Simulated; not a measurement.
Records of electronic-structure calculations. Some values are withheld and marked by numbers in brackets.

```json
{"subject": "(CaO)2(NaF)2 [001] superlattice, started as rocksalt type: from the cell to its phonons", "lattice_ang": [[2.3573, 2.3573, 0.0], [-2.3573, 2.3573, 0.0], [0.0, 0.0, 9.4357]], "atoms": [["Ca", 1.0, 1.0, 0.9997], ["Ca", 0.5, 0.5, 0.2503], ["F", 0.5, 0.5, 0.5039], ["F", 0.0, 1.0, 0.7461], ["Na", 1.0, 0.0, 0.5014], ["Na", 0.5, 0.5, 0.7486], ["O", 0.5, 0.5, 0.001], ["O", 0.0, 1.0, 0.249]], "method": "DFT PBEsol, scalar-relativistic, plane waves, PAW", "program": "unnamed code", "settings_of_one_run": "cutoff 420 eV, 8×8×2 k-mesh, fixed occupations", "cost": "1 run, 52 s in all on 8 threads of Intel Xeon 6975P-C (Granite Rapids), shared host (the runs of this entry)", "notes": "The structure was built from a prototype and need not be the compound’s stable phase. The starting cell was built on a prototype and not taken from a measurement, so the phase need not exist. These are harmonic frequencies at zero temperature: anharmonic shifts, linewidths and thermal expansion are left out.", "results": {"space_group_within_0p01_a": "P4/nmm", "volume_per_atom": "13.1 Å³", "gap_on_the_k_mesh": "3.47 eV", "highest_optical_mode_at_the_zone_centre_no_lo_to_term": "[2]", "top_of_the_zone_centre_spectrum_with_the_field": "[1]", "lowest_optical_zone_centre_mode": "117 cm⁻¹", "mean_high_frequency_dielectric_constant": "2.82", "mean_static_dielectric_constant": "9.64", "largest_born_charge_third_of_the_trace": "2.18 e", "imaginary_modes_at_gamma_the_only_wavevector_solved": "none"}}
```

Q: Give the missing entries.

[1] top of the zone-centre spectrum with the field ((CaO)2(NaF)2 [001] superlattice, started as rocksalt type): 525 cm⁻¹. With the macroscopic field of the longitudinal modes the top of the zone-centre spectrum lies at 525 cm⁻¹, against 441 cm⁻¹ without it.
[2] highest optical mode at the zone centre (no LO-TO term) ((CaO)2(NaF)2 [001] superlattice, started as rocksalt type): 441 cm⁻¹. Without the field, the optical modes at Γ span 117 to 441 cm⁻¹.

[Logs are printed without paths, hosts, clocks, repeated set-up lines and the standing remarks that a program may print on its own settings, such as how far it seeks lower states.]

[Hosts, paths, dates, database ids (printed as entryN), source tags and the programs' standing remarks are cut or masked in the printed files.]
